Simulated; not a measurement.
Two G0W0 runs on ZrS2 (2H monolayer).

The cell holds 3 atoms: 1 Zr and 2 S. Its edges and angles: a = 3.525 Å, b = 3.525 Å, c = 29.500 Å, α = 90.0°, β = 90.0°, γ = 120.0°. Vacuum lies along c.

```xyz
3
Lattice="3.5252 0.0000 0.0000 -1.7626 3.0529 0.0000 0.0000 0.0000 29.5000" Properties=species:S:1:pos:R:3
Zr    0.0000    2.0353   14.7500
S     1.7626    1.0176   16.3170
S     1.7626    1.0176   13.1830
```

The structure was relaxed with PBEsol. The runs that relaxed it are not among those shown.

The first (start PBEsol, 6×6×1 mesh, 615 empty bands, screening to 90 eV, PAW set soft_1 files; 4 threads of Arm Neoverse V1, shared host) gave, on its mesh: starting gap 0.98 eV, G0W0 gap 2.28 eV, mean of 1 + 4πα/V (set by the cell height) 2.21, 8.5 min.

The second changes empty bands from 615 to 286 and screening cutoff (eV) from 90.0 to 54.0. What does it give?

It gave: starting gap 0.98 eV, G0W0 gap 2.21 eV, mean of 1 + 4πα/V (set by the cell height) 2.23, 1.7 min. The G0W0 gap moves by −0.08 eV, +0.0001 eV from the start and −0.08 eV from the correction.

Limits: not at the basis limit; coarse mesh for a sheet; no spin-orbit coupling.

[Paths, hosts, dates, memory and timing lines, banners, echoed tables and standing remarks are left out of the program output.]

[Logs are printed without paths, hosts, clocks, repeated set-up lines and the standing remarks that a program may print on its own settings, such as how far it seeks lower states.]

[Runs of the session that timed out or met a known fault of the program may be left out.]

[Cells called generated may have been cut or substituted from an entry of the Crystallography Open Database or the Materials Project.]

[Hosts, paths, dates, database ids (printed as entryN), source tags and the programs' standing remarks are cut or masked in the printed files.]
